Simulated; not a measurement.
Entries from a set of simulations; values are calculated unless marked as measured.

```
! title: Electron–phonon scattering in VW2 in the C11b ordering
! method: DFT LDA, scalar-relativistic, plane waves, PAW
! program: unnamed code
! settings of one run: cutoff 420 eV, 9×9×9 k-mesh, Methfessel-Paxton occupations, smearing width 0.2 eV, 16×16×16 scattering mesh, 3×3×3 q-mesh
! cost: 9 runs, 23 min in all on 4 threads of Intel Xeon Platinum 8375C at 2.90GHz (Ice Lake), shared host (the runs of this entry)
! notes: The structure was built from a prototype and need not be the compound’s stable phase. This run has no spin polarisation, although V can carry a moment. The resistivity is not converged: the component that moves most changes by 11 % between the two finest meshes at 300 K. No spin–orbit coupling, which matters for W. The structure is a hand-built model. In the run quoted no mode is imaginary at the wavevectors of the 3×3×3 mesh; wavevectors off that mesh are interpolated. Only scattering by harmonic phonons counts; impurities, grain boundaries and thermal expansion are left out. The structure was built by hand as an ordered model, and its stability against other phases was not tested.
! run: LDA, q 3×3×3, k 9×9×9, scattering 16×16×16
! coupling constant λ: 0.178
! log mean phonon energy ħω_log: 22.2 meV
! states at the Fermi level: 0.591 states/eV/spin/cell
! resistivity at 300 K: 3.55, 3.55, 3.94 μΩ cm (xx, yy, zz)
! Drude plasma energy: 7.30, 7.30, 6.96 eV (xx, yy, zz)
! resistivity times mean free path: 8.22, 8.22, 8.91 × 10⁻¹⁶ Ω m² (xx, yy, zz)
! Hall coefficient at 300 K: 23 × 10⁻¹¹ m³/C
! change between its two finest scattering meshes: λ 12 %, resistivity at 300 K 11 %
! time of that run: 17 min
CELL_PARAMETERS angstrom
3.06746 0.00000 0.00000
0.00000 3.06746 0.00000
1.53373 1.53373 4.58369
ATOMIC_POSITIONS crystal
V 0.00000 0.00000 0.00000
W 0.66415 0.66415 0.67169
W 0.33585 0.33585 0.32831
```

[Logs are printed without paths, hosts, clocks, repeated set-up lines and the standing remarks that a program may print on its own settings, such as how far it seeks lower states.]

[Hosts, paths, dates, database ids (printed as entryN), source tags and the programs' standing remarks are cut or masked in the printed files.]
